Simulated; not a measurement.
## Lattice dynamics of Ca2BrCl (built on the sites of a database entry of CaCl)

Wanted: phonon frequencies of Ca2BrCl (built on the sites of a database entry of CaCl) and what follows from them.

Method: DFT LDA, scalar-relativistic, plane waves, PAW.

The structure was built from a prototype and need not be the compound's stable phase.

### 1. The structure

Symmetry: P4mm, No. 99, tetragonal system. The conventional cell has a = 3.903 Å, b = 3.903 Å, c = 6.953 Å, α = 90.00°, β = 90.00°, γ = 90.00°. Nearest to Ca lie 4 Br at 2.97 Å and 1 Cl at 3.14 Å. Ca has 4 Cl at 2.97 Å and 2 Br at 3.14 to 3.82 Å and 4 Ca at 3.43 Å nearest. Nearest to Cl lie 5 Ca at 2.97 to 3.14 Å. Nearest to Br lie 6 Ca at 2.97 to 3.82 Å. Farther neighbours and most contacts between anions are not listed.

As a file:

```cif
data_structure
_symmetry_space_group_name_H-M 'P 1'
_symmetry_Int_Tables_number 1
_cell_length_a 3.9026
_cell_length_b 3.9026
_cell_length_c 6.9530
_cell_angle_alpha 90.000
_cell_angle_beta 90.000
_cell_angle_gamma 90.000
_cell_volume 105.90
loop_
_atom_site_label
_atom_site_type_symbol
_atom_site_fract_x
_atom_site_fract_y
_atom_site_fract_z
_atom_site_occupancy
Ca1 Ca 0.00000 0.50000 0.14600 1
Ca2 Ca 0.50000 0.00000 0.85400 1
Cl3 Cl 0.00000 0.50000 0.69500 1
Br4 Br 0.50000 0.00000 0.30500 1
```

### 2. Coarse relaxation

The start is far from rest, so a relaxation with loose tolerances brings it close first.

Contents of input.yaml:

```yaml
crystal:
  lattice:
    - [3.90261, 0.0, 0.0]
    - [0.0, 3.90261, 0.0]
    - [0.0, 0.0, 6.95295]
  atoms:
    - { symbol: Ca, position: [0.0, 0.5, 0.146] }
    - { symbol: Ca, position: [0.5, 0.0, 0.854] }
    - { symbol: Cl, position: [0.0, 0.5, 0.695] }
    - { symbol: Br, position: [0.5, 0.0, 0.305] }
kpoints:
  mp_grid: { grid: [6, 6, 4] }
hamiltonian:
  xc: lda
scf:
  occupations: { method: gaussian, width: 0.1 }
output:
  forces: true
  stress: true
  eigenvalues: true
relax:
  adjacent_minimum: "off"
  f_tol: 0.05
  max_steps: 80
  cell: { stress_tol: 0.5 }
```

On the command line:

```console
$ dft run input.yaml --threads 8 --pin off --max-ram 14336MiB --backend cpu --events-out ev --progress --plain --runs-dir out
```

Numbers of over 12 decimals in the logs are rounded to 6 here.

What it wrote:

```text
The last accepted step is kept in <dir> (removed where the run ends without a failure and the disk answers)
Engine: dft, x86_64-unknown-linux-gnu
Pseudopotentials: kind: paw
Pseudopotential: Ca, paw, valence charge 10, recommended cutoff 420 eV (normal), Ca.paw
Pseudopotential: Cl, paw, valence charge 7, recommended cutoff 420 eV (normal), Cl.paw
[...]
cell:  # Å, volume = 105.2087 Å³
    - [3.664281, 0, 7.641376339206779e-17]
    - [0, 3.664281, 0]
    - [1.3613993613937282e-16, 0, 7.835634]
  atoms:
    - { symbol: Ca, position: [1.3059356650423116e-17, 0.500000, 0.183728] }
    - { symbol: Ca, position: [0.500000, 0, 0.790621] }
    - { symbol: Cl, position: [-1.273206119712345e-17, 0.500000, 0.658218] }
    - { symbol: Br, position: [0.500000, 0, 0.367434] }
[key lines of the parts left out:]
SCF converged after 5 iterations
Free energy (F): -7289.500683 eV
Fermi energy:    7.714681 eV
P = ⅓ Tr σ = 0.1139 GPa (1.139 kbar)
```

The job ended after 9.8 s (8 threads of AMD EPYC 7R43, shared host; peak memory 0.51 GiB; 68 s of CPU time).

The steps of the relaxation:

| step | energy less that of the first step (eV) | largest force component (eV/Å) | pressure (GPa) | volume (Å³) |
| --- | --- | --- | --- | --- |
| 1 | 0.0000 | 1.1597 | -0.37 | 105.90 |
| 2 | -0.2906 | 0.8246 | -0.34 | 104.95 |
| 3 | -0.6021 | 0.8290 | 0.38 | 103.81 |
| 4 | -0.8370 | 0.3927 | 0.37 | 104.17 |
| 5 | -0.8906 | 0.6949 | -0.84 | 107.59 |
| 6 | -0.9569 | 0.2763 | -1.25 | 109.90 |
| 7 | -0.9994 | 0.0815 | -0.72 | 107.22 |
| 8 | -1.0159 | 0.0463 | 0.12 | 104.77 |
| 9 | -1.0211 | 0.0656 | 0.24 | 104.48 |
| 10 | -1.0247 | 0.0335 | 0.08 | 105.21 |
| 11* | -1.0262 | 0.0339 | 0.11 | 105.21 |

Relaxation steps marked * repeat the geometry before them on a plane-wave basis chosen anew for their cell, so energy and pressure can jump there.

The run keeps the 8 symmetry operations that it works with, so distortions that break them were not tested.

| cell as run | before | after | change |
| --- | --- | --- | --- |
| a (Å) | 3.903 | 3.664 | -6.1 % |
| b (Å) | 3.903 | 3.664 | -6.1 % |
| c (Å) | 6.953 | 7.836 | +12.7 % |
| volume (Å³/atom) | 26.47 | 26.30 | -0.6 % |

The atoms that moved most (Å, as changes of fractional coordinates times the final cell):

| atom | dx | dy | dz | length |
| --- | --- | --- | --- | --- |
| Ca2 | 0.000 | 0.000 | -0.497 | 0.497 |
| Br4 | 0.000 | 0.000 | 0.489 | 0.489 |
| Ca1 | 0.000 | 0.000 | 0.296 | 0.296 |
| Cl3 | 0.000 | 0.000 | -0.288 | 0.288 |

This step gave:

```
pressure          : 0.1139 GPa
volume per atom   : 26.30 Å³
gap on the k-mesh : 0 eV
```

In this step the volume went from 26.47 to 26.30 Å³/atom.

### 3. Relaxation

Harmonic phonons are second derivatives at a point where the forces vanish, and they are wanted at zero stress, so atoms and cell are relaxed first.

Contents of input.yaml:

```yaml
crystal:
  lattice:
    - [3.6642811838, 0.0, 0.0]
    - [0.0, 3.6642811838, 0.0]
    - [0.0, 0.0, 7.8356341399]
  atoms:
    - { symbol: Ca, position: [0.0, 0.5, 0.1837276323] }
    - { symbol: Ca, position: [0.5, 0.0, 0.7906207357] }
    - { symbol: Cl, position: [0.0, 0.5, 0.658217903] }
    - { symbol: Br, position: [0.5, 0.0, 0.367433729] }
kpoints:
  mp_grid: { grid: [12, 12, 6] }
hamiltonian:
  xc: lda
scf:
  occupations: { method: gaussian, width: 0.1 }
output:
  forces: true
  stress: true
  eigenvalues: true
  write_density: true
  write_potential: true
  elf: true
  volumetric_format: npy
relax:
  adjacent_minimum: "off"
  f_tol: 0.005
  max_steps: 80
  cell: { stress_tol: 0.05 }
```

What it wrote:

```text
[...]
Crystal: 4 atoms, lattice volume = 105.209 Å³
Basis set: ecut = 420 eV, 2051 PW (Γ)
Bands: 21, of which v1, the nominal top of the filled ones, is band 17 counted from 1 (16 counted from 0)
Symmetry: 8 space group operations
[...]
k-points: 112 of 864 (time reversal used)
[...]
SCF iter   1: F=—  HF=-7289.510460 eV  |F-HF|=—  |Δ(HF+E_count)|=         —  Δρ=5.86e-3  dr2=3.48e-2  ethr=1.77e-3  ⟨swp⟩=8.2  Hψ=13876  notcnv=0
[...]
SCF iter   8: F=-7289.500307 eV  HF=-7289.500307 eV  |F-HF|=1.36e-8  |Δ(HF+E_count)|=   1.71e-8  Δρ=2.64e-6  dr2=1.94e-8  ethr=2.94e-10  ⟨swp⟩=11.9  Hψ=19199  notcnv=0
SCF 1 converged in 8 iterations: F = -7289.500307 eV  dr2 = 1.94e-8
[...]
relax step   1: F+E_penalty+E_count = -7289.50030700 eV  Δ(F+E_penalty+E_count) = +0.000e0 eV  max|allowed force component| = 5.444e-2 eV/Å  Δτ_max = 0.0000 Å  P = +0.105 GPa  Ω = 105.209 Å³  (8 SCF iters, dr2 threshold 1.00e-7 eV, accepted)
Crystal: 4 atoms, lattice volume = 106.012 Å³
Basis set: ecut = 420 eV, 2067 PW (Γ)
[...]
SCF iter   7: F=-7289.500366 eV  HF=-7289.500366 eV  |F-HF|=6.02e-8  |Δ(HF+E_count)|=   3.60e-7  Δρ=5.57e-6  dr2=9.08e-8  ethr=5.45e-10  ⟨swp⟩=9.5  Hψ=19117  notcnv=0
SCF 2 converged in 7 iterations: F = -7289.500366 eV  dr2 = 9.08e-8
relax step   2: F+E_penalty+E_count = -7289.50036579 eV  Δ(F+E_penalty+E_count) = -5.879e-5 eV  max|allowed force component| = 6.539e-2 eV/Å  Δτ_max = 0.0194 Å  P = -0.082 GPa  Ω = 106.012 Å³  energy of the carried Pulay correction = -5.467e-5 eV  (7 SCF iters, dr2 threshold 1.85e-7 eV, accepted)
Crystal: 4 atoms, lattice volume = 105.809 Å³
[...]
SCF iter   7: F=-7289.500981 eV  HF=-7289.500981 eV  |F-HF|=2.43e-8  |Δ(HF+E_count)|=   6.19e-8  Δρ=3.11e-6  dr2=3.31e-8  ethr=7.86e-10  ⟨swp⟩=10.9  Hψ=18365  notcnv=0
SCF 3 converged in 7 iterations: F = -7289.500981 eV  dr2 = 3.31e-8
relax step   3: F+E_penalty+E_count = -7289.50098096 eV  Δ(F+E_penalty+E_count) = -6.152e-4 eV  max|allowed force component| = 3.609e-2 eV/Å  Δτ_max = 0.0191 Å  P = -0.022 GPa  Ω = 105.809 Å³  energy of the carried Pulay correction = -4.089e-5 eV  (7 SCF iters, dr2 threshold 2.67e-7 eV, accepted)
[...]
relax step   4: F+E_penalty+E_count = -7289.50119675 eV  Δ(F+E_penalty+E_count) = -2.158e-4 eV  max|allowed force component| = 2.085e-2 eV/Å  Δτ_max = 0.0069 Å  P = -0.008 GPa  Ω = 105.737 Å³  energy of the carried Pulay correction = -3.601e-5 eV  (6 SCF iters, dr2 threshold 8.14e-8 eV, accepted)
[...]
relax step   5: F+E_penalty+E_count = -7289.50125787 eV  Δ(F+E_penalty+E_count) = -6.112e-5 eV  max|allowed force component| = 1.554e-2 eV/Å  Δτ_max = 0.0013 Å  P = +0.006 GPa  Ω = 105.695 Å³  energy of the carried Pulay correction = -3.313e-5 eV  (6 SCF iters, dr2 threshold 2.72e-8 eV, accepted)
[...]
relax step   6: F+E_penalty+E_count = -7289.50135957 eV  Δ(F+E_penalty+E_count) = -1.017e-4 eV  max|allowed force component| = 8.028e-3 eV/Å  Δτ_max = 0.0037 Å  P = +0.034 GPa  Ω = 105.642 Å³  energy of the carried Pulay correction = -2.952e-5 eV  (6 SCF iters, dr2 threshold 1.51e-8 eV, accepted)
[...]
relax step   7: F+E_penalty+E_count = -7289.50137875 eV  Δ(F+E_penalty+E_count) = -1.918e-5 eV  max|allowed force component| = 3.019e-3 eV/Å  Δτ_max = 0.0022 Å  P = +0.029 GPa  Ω = 105.670 Å³  energy of the carried Pulay correction = -3.148e-5 eV  (6 SCF iters, dr2 threshold 4.03e-9 eV, accepted)
[...]
SCF iter   1: F=—  HF=-7289.501410 eV  |F-HF|=—  |Δ(HF+E_count)|=         —  Δρ=7.00e-6  dr2=5.02e-9  ethr=1.98e-7  ⟨swp⟩=4.4  Hψ=21990  notcnv=0
eigensolver tolerance schedule: the retry pair's looser diagonalisation over-reported the residual by 13408.45 of it (diagonalisation noise at 6.00 of the residual, at the tolerance the schedule requests for it); recorded, not acted on — ethr = c·dr2/N_el stays at c = 1.0e-1
[...]
SCF iter   2: F=—  HF=-7289.501410 eV  |F-HF|=—  |Δ(HF+E_count)|=   5.33e-7  Δρ=3.62e-6  dr2=2.09e-9  ethr=1.48e-11  ⟨swp⟩=3.5  Hψ=5928  notcnv=0
[...]
SCF iter   5: F=-7289.501410 eV  HF=-7289.501410 eV  |F-HF|=8.19e-12  |Δ(HF+E_count)|=  4.37e-11  Δρ=8.02e-8  dr2=9.91e-12  ethr=1.00e-12  ⟨swp⟩=7.5  Hψ=14901  notcnv=0
SCF 8 converged in 5 iterations: F = -7289.501410 eV  dr2 = 9.91e-12
relax step   8: F+E_penalty+E_count = -7289.50140951 eV  Δ(F+E_penalty+E_count) = -3.076e-5 eV  max|allowed force component| = 3.042e-3 eV/Å  Δτ_max = 0.0000 Å  P = +0.030 GPa  Ω = 105.670 Å³  stress off target by 3.04e-2 GPa  SCF on the basis re-selected at this cell (its energy is not comparable with the rows above)  (5 SCF iters)
[...]
SCF converged after 5 iterations
Free energy (F): -7289.501410 eV
[...]
Internal energy: -7289.493461 eV  (E = F + TS)
E sigma→0 (E₀):  -7289.497435 eV
Entropy (-TS):   -0.007948 eV (-1.987 meV/atom)
Fermi energy:    7.745183 eV
[...]
--- Forces (eV/Å), atoms counted from 1 ---
  atom   1  Ca    -0.00000000    -0.00000000    -0.00304941
  atom   2  Ca     0.00000000     0.00000000     0.00191152
  atom   3  Cl     0.00000000     0.00000000    -0.00030809
  atom   4  Br    -0.00000000    -0.00000000     0.00141495
  max |Σ_I F_I| component: 3.10e-5 eV/Å
--- Stress (GPa, compression-positive) ---
        0.030391       0.000000       0.000000
        0.000000       0.030391       0.000000
        0.000000       0.000000       0.027838
  P = ⅓ Tr σ = 0.0295 GPa (0.295 kbar)
--- Band table (eV; the first three rows and the last of 112) ---
  k-point 0: bands = [... 13 lower, 2.5630, 3.5544, 3.5544, 5.7574, 7.5138, 8.1158, 8.9396, 10.5553]
  k-point 1: bands = [... 13 lower, 2.4778, 3.5552, 3.5552, 5.9333, 7.5373, 8.0813, 8.9801, 10.0874]
  k-point 2: bands = [... 13 lower, 2.3138, 3.5568, 3.5568, 6.3209, 7.5952, 8.0017, 8.9746, 9.6321]
  k-point 111: bands = [... 13 lower, 1.9503, 1.9873, 2.4473, 8.4020, 8.4020, 9.5372, 9.6946, 10.2061]
--- Relaxed structure (7 steps of the walk, 7 accepted, 1 SCFs on fresh bases) ---
[...]
cell:  # Å, volume = 105.6702 Å³
    - [3.663113, 0, 3.48129408355964e-18]
    - [0, 3.663113, 0]
    - [7.444337757912809e-18, 0, 7.875020]
  atoms:
    - { symbol: Ca, position: [-6.55447654625717e-19, 0.5, 0.182150] }
    - { symbol: Ca, position: [0.5, 0, 0.789737] }
    - { symbol: Cl, position: [1.2438732085754035e-18, 0.5, 0.661212] }
    - { symbol: Br, position: [0.5, 0, 0.366901] }
```

It took 21 s on 8 threads; peak memory 0.64 GiB.

Step by step:

| step | energy less that of the first step (eV) | largest force component (eV/Å) | pressure (GPa) | volume (Å³) |
| --- | --- | --- | --- | --- |
| 1 | 0.0000 | 0.0544 | 0.10 | 105.21 |
| 2 | -0.0001 | 0.0654 | -0.08 | 106.01 |
| 3 | -0.0007 | 0.0361 | -0.02 | 105.81 |
| 4 | -0.0009 | 0.0209 | -0.01 | 105.74 |
| 5 | -0.0010 | 0.0155 | 0.01 | 105.69 |
| 6 | -0.0011 | 0.0080 | 0.03 | 105.64 |
| 7 | -0.0011 | 0.0030 | 0.03 | 105.67 |
| 8* | -0.0011 | 0.0030 | 0.03 | 105.67 |

Relaxation steps marked * repeat the geometry before them on a plane-wave basis chosen anew for their cell, so energy and pressure can jump there.

The run keeps the 8 symmetry operations that it works with, so distortions that break them were not tested.

| conventional cell, symmetrised | before | after | change |
| --- | --- | --- | --- |
| a (Å) | 3.664 | 3.663 | -0.0 % |
| b (Å) | 3.664 | 3.663 | -0.0 % |
| c (Å) | 7.836 | 7.875 | +0.5 % |
| volume (Å³/atom) | 26.30 | 26.42 | +0.4 % |

The atoms that moved most (Å, as changes of fractional coordinates times the final cell):

| atom | dx | dy | dz | length |
| --- | --- | --- | --- | --- |
| Cl3 | 0.000 | 0.000 | 0.024 | 0.024 |
| Ca1 | 0.000 | 0.000 | -0.012 | 0.012 |
| Ca2 | 0.000 | 0.000 | -0.007 | 0.007 |

The relaxed structure:

```cif
data_structure
_symmetry_space_group_name_H-M 'P 1'
_symmetry_Int_Tables_number 1
_cell_length_a 3.6631
_cell_length_b 3.6631
_cell_length_c 7.8750
_cell_angle_alpha 90.000
_cell_angle_beta 90.000
_cell_angle_gamma 90.000
_cell_volume 105.67
loop_
_atom_site_label
_atom_site_type_symbol
_atom_site_fract_x
_atom_site_fract_y
_atom_site_fract_z
_atom_site_occupancy
Ca1 Ca 0.00000 0.50000 0.18215 1
Ca2 Ca 0.50000 0.00000 0.78974 1
Cl3 Cl 0.00000 0.50000 0.66121 1
Br4 Br 0.50000 0.00000 0.36690 1
```

This step gave:

```
pressure        : 0.02954 GPa
volume per atom : 26.42 Å³
```

ELF in the ac plane at fractional y = 0.000, with atoms of Ca and Br within 0.2 Å of it. It is the smooth field of the valence electrons, not physical close to the nuclei.

Ten even steps from '_' (0.01) to '@' (0.88), each cell a mean:
```
@@%%##==::....__....--++%%@@
##**--......::::::....::==**
--::....--**%%%%##++::__..::
______::##@@@@@@@@@@**..____
______==%%@@@@%%@@@@%%::____
______--%%@@@@@@@@@@##::____
______..++%%@@@@@@%%==______
________..==****++--..______
______________..____________
____________......__________
______..::==******==::______
____..==**%%@@@@@@%%**--____
__..==##@@@@@@@@@@@@@@**--__
__::**@@@@%%++==**@@@@%%++..
__::##@@@@++____..**@@@@**::
..--##@@@@++____..##@@@@**::
..::**@@@@%%**==**@@@@%%++::
__..==##%%@@@@@@@@@@%%##==..
____::==++**######**++--..__
____....::----------::....__
............................
++++++==----::::----====++++
%%%%%%##**++====++++**##%%%%
@@@@@@%%**++==--==++**%%@@@@
```
Columns run along a (3.7 Å), rows up along c (7.9 Å). Atoms in or near the plane, at fractional coordinates: Ca at (0.50, 0.79), Br at (0.50, 0.37).

Valence density in the ac plane at fractional y = 0.000, with atoms of Ca and Br within 0.2 Å of it. It is the smooth field of the valence electrons, not physical close to the nuclei.

Values in e/Å³, 24 rows by 14 columns, each cell a mean:
```
0.1 0.1 0.1 0.1 0.1 0.1 0.1 0.1 0.1 0.1 0.1 0.1 0.1 0.1
0.1 0.1 0.1 0.1 0.1 0.2 0.3 0.3 0.2 0.2 0.1 0.1 0.1 0.1
0.1 0.1 0.1 0.1 0.3 0.7 1.2 1.4 1.1 0.6 0.2 0.1 0.1 0.1
0.0 0.1 0.1 0.3 0.9 2.4 4.2 4.8 3.8 1.9 0.7 0.2 0.1 0.0
0.0 0.1 0.1 0.4 1.4 3.7 6.0 6.6 5.5 3.0 1.1 0.2 0.1 0.1
0.1 0.1 0.1 0.3 1.2 3.3 5.4 6.1 4.9 2.6 0.9 0.2 0.1 0.1
0.1 0.1 0.1 0.2 0.5 1.4 2.5 2.9 2.2 1.1 0.4 0.1 0.1 0.1
0.1 0.1 0.1 0.1 0.2 0.4 0.6 0.7 0.6 0.3 0.1 0.1 0.1 0.1
0.1 0.1 0.0 0.0 0.1 0.1 0.1 0.1 0.1 0.1 0.1 0.0 0.0 0.1
0.0 0.0 0.0 0.0 0.1 0.1 0.1 0.1 0.1 0.1 0.0 0.0 0.0 0.0
0.0 0.0 0.0 0.1 0.1 0.1 0.2 0.2 0.1 0.1 0.1 0.1 0.0 0.0
0.0 0.0 0.1 0.1 0.2 0.3 0.4 0.4 0.4 0.3 0.2 0.1 0.1 0.0
0.0 0.1 0.1 0.2 0.5 0.8 1.0 1.0 0.9 0.7 0.4 0.2 0.1 0.1
0.1 0.1 0.2 0.4 0.8 1.1 1.0 1.0 1.1 1.0 0.7 0.3 0.1 0.1
0.1 0.1 0.2 0.6 1.0 1.0 0.5 0.3 0.7 1.1 0.9 0.4 0.2 0.1
0.1 0.1 0.2 0.6 1.0 1.1 0.6 0.4 0.7 1.1 0.9 0.4 0.2 0.1
0.1 0.1 0.2 0.4 0.8 1.1 1.1 1.0 1.1 1.0 0.7 0.3 0.2 0.1
0.1 0.1 0.1 0.3 0.4 0.7 0.8 0.9 0.8 0.6 0.4 0.2 0.1 0.1
0.1 0.1 0.1 0.1 0.2 0.2 0.3 0.3 0.3 0.2 0.2 0.1 0.1 0.1
0.0 0.1 0.1 0.1 0.1 0.1 0.1 0.1 0.1 0.1 0.1 0.1 0.1 0.0
0.1 0.1 0.1 0.1 0.1 0.1 0.1 0.1 0.1 0.1 0.1 0.1 0.1 0.1
0.1 0.1 0.1 0.1 0.1 0.1 0.1 0.1 0.1 0.1 0.1 0.1 0.1 0.1
0.1 0.1 0.1 0.1 0.1 0.1 0.1 0.1 0.1 0.1 0.1 0.1 0.1 0.1
0.1 0.1 0.1 0.1 0.1 0.1 0.1 0.1 0.1 0.1 0.1 0.1 0.1 0.1
```
Columns run along a (3.7 Å), rows up along c (7.9 Å). Atoms in or near the plane, at fractional coordinates: Ca at (0.50, 0.79), Br at (0.50, 0.37).

Electrostatic potential energy in the ac plane at fractional y = 0.000, with atoms of Ca and Br within 0.2 Å of it. With pseudopotentials it is smooth inside the atoms' cores, unlike the true potential.

Ten even steps from '0' (-64 eV) to '9' (11 eV), each cell a mean:
```
99999999999999
99999888889999
99998765678999
99986421257899
99985200036899
99986300146899
99987543467899
99998877788999
99999988899999
99999999999999
99999999999999
99999999999999
99998755689999
99997300147999
99985000016999
99985100016999
99997411258999
99999866789999
99999999999999
99999999999999
99999999999999
99999999999999
99999999999999
99999999999999
```
Columns run along a (3.7 Å; values clipped at the 3rd and 97th percentile), rows up along c (7.9 Å). Atoms in or near the plane, at fractional coordinates: Ca at (0.50, 0.79), Br at (0.50, 0.37).

In this step the volume went from 26.30 to 26.42 Å³/atom.

### 4. Relaxing to small forces for the phonons

Phonons need a cell at rest on their own settings, so the relaxation is repeated with tight tolerances on forces and stress, using the mesh and the filling of the phonon run that follows.

Contents of input.yaml:

```yaml
crystal:
  lattice:
    - [3.663113426, 0.0, 0.0]
    - [0.0, 3.663113426, 0.0]
    - [0.0, 0.0, 7.8750201216]
  atoms:
    - { symbol: Ca, position: [0.0, 0.5, 0.1821500051] }
    - { symbol: Ca, position: [0.5, 0.0, 0.7897369846] }
    - { symbol: Cl, position: [0.0, 0.5, 0.6612118388] }
    - { symbol: Br, position: [0.5, 0.0, 0.3669011715] }
kpoints:
  mp_grid: { grid: [12, 12, 6] }
hamiltonian:
  xc: lda
scf:
  occupations: { method: methfessel_paxton, width: 0.2 }
output:
  forces: true
  stress: true
  eigenvalues: true
relax:
  adjacent_minimum: "off"
  f_tol: 0.001
  max_steps: 60
  cell: { stress_tol: 0.01 }
```

What it wrote:

```text
[...]
Crystal: 4 atoms, lattice volume = 105.670 Å³
Basis set: ecut = 420 eV, 2067 PW (Γ)
Bands: 21, of which v1, the nominal top of the filled ones, is band 17 counted from 1 (16 counted from 0)
Symmetry: 8 space group operations
[...]
k-points: 112 of 864 (time reversal used)
[...]
--- Relaxed structure (7 steps of the walk, 7 accepted, 1 SCFs on fresh bases) ---
[...]
cell:  # Å, volume = 105.7716 Å³
    - [3.662154, 0.0, 0]
    - [0, 3.662154, 0.0]
    - [0, 0.0, 7.886707]
  atoms:
    - { symbol: Ca, position: [0, 0.5, 0.181889] }
    - { symbol: Ca, position: [0.5, 0.0, 0.790133] }
    - { symbol: Cl, position: [0, 0.5, 0.661245] }
    - { symbol: Br, position: [0.5, 0.0, 0.366733] }
[key lines of the parts left out:]
SCF converged after 5 iterations
Free energy (F): -7289.496817 eV
Fermi energy:    7.733994 eV
P = ⅓ Tr σ = -0.0004 GPa (-0.004 kbar)
```

The job ended after 20 s (8 threads; peak memory 0.66 GiB).

Relaxation path:

| step | energy less that of the first step (eV) | largest force component (eV/Å) | pressure (GPa) | volume (Å³) |
| --- | --- | --- | --- | --- |
| 1 | 0.0000 | 0.0065 | 0.03 | 105.67 |
| 2 | 0.0000 | 0.0049 | 0.01 | 105.70 |
| 3 | 0.0000 | 0.0050 | -0.01 | 105.78 |
| 4 | 0.0000 | 0.0015 | 0.00 | 105.75 |
| 5 | 0.0000 | 0.0011 | 0.00 | 105.75 |
| 6 | 0.0000 | 0.0011 | 0.00 | 105.76 |
| 7 | 0.0000 | 0.0003 | 0.00 | 105.77 |
| 8* | 0.0000 | 0.0003 | 0.00 | 105.77 |

Relaxation steps marked * repeat the geometry before them on a plane-wave basis chosen anew for their cell, so energy and pressure can jump there.

The run keeps the 8 symmetry operations that it works with, so distortions that break them were not tested.

| conventional cell, symmetrised | before | after | change |
| --- | --- | --- | --- |
| a (Å) | 3.663 | 3.662 | -0.0 % |
| b (Å) | 3.663 | 3.662 | -0.0 % |
| c (Å) | 7.875 | 7.887 | +0.1 % |
| volume (Å³/atom) | 26.42 | 26.44 | +0.1 % |

Final coordinates:

```xyz
4
Lattice="3.6622 0.0000 0.0000 0.0000 3.6622 0.0000 0.0000 0.0000 7.8867" Properties=species:S:1:pos:R:3 pbc="T T T"
Ca    0.0000    1.8311    1.4345
Ca    1.8311    0.0000    6.2315
Cl    0.0000    1.8311    5.2150
Br    1.8311    0.0000    2.8923
```

Numbers from this step:

* pressure: -4.27e-4 GPa
* volume per atom: 26.44 Å³

The largest force component left is 0.28 meV/Å and the pressure is 0.000 GPa, within the tolerances set. The cell now holds 26.44 Å³/atom.

(Part 1 of 3 ends here.)

[Logs are printed without paths, hosts, clocks, repeated set-up lines and the standing remarks that a program may print on its own settings, such as how far it seeks lower states.]

[Hosts, paths, dates, database ids (printed as entryN), source tags and the programs' standing remarks are cut or masked in the printed files.]
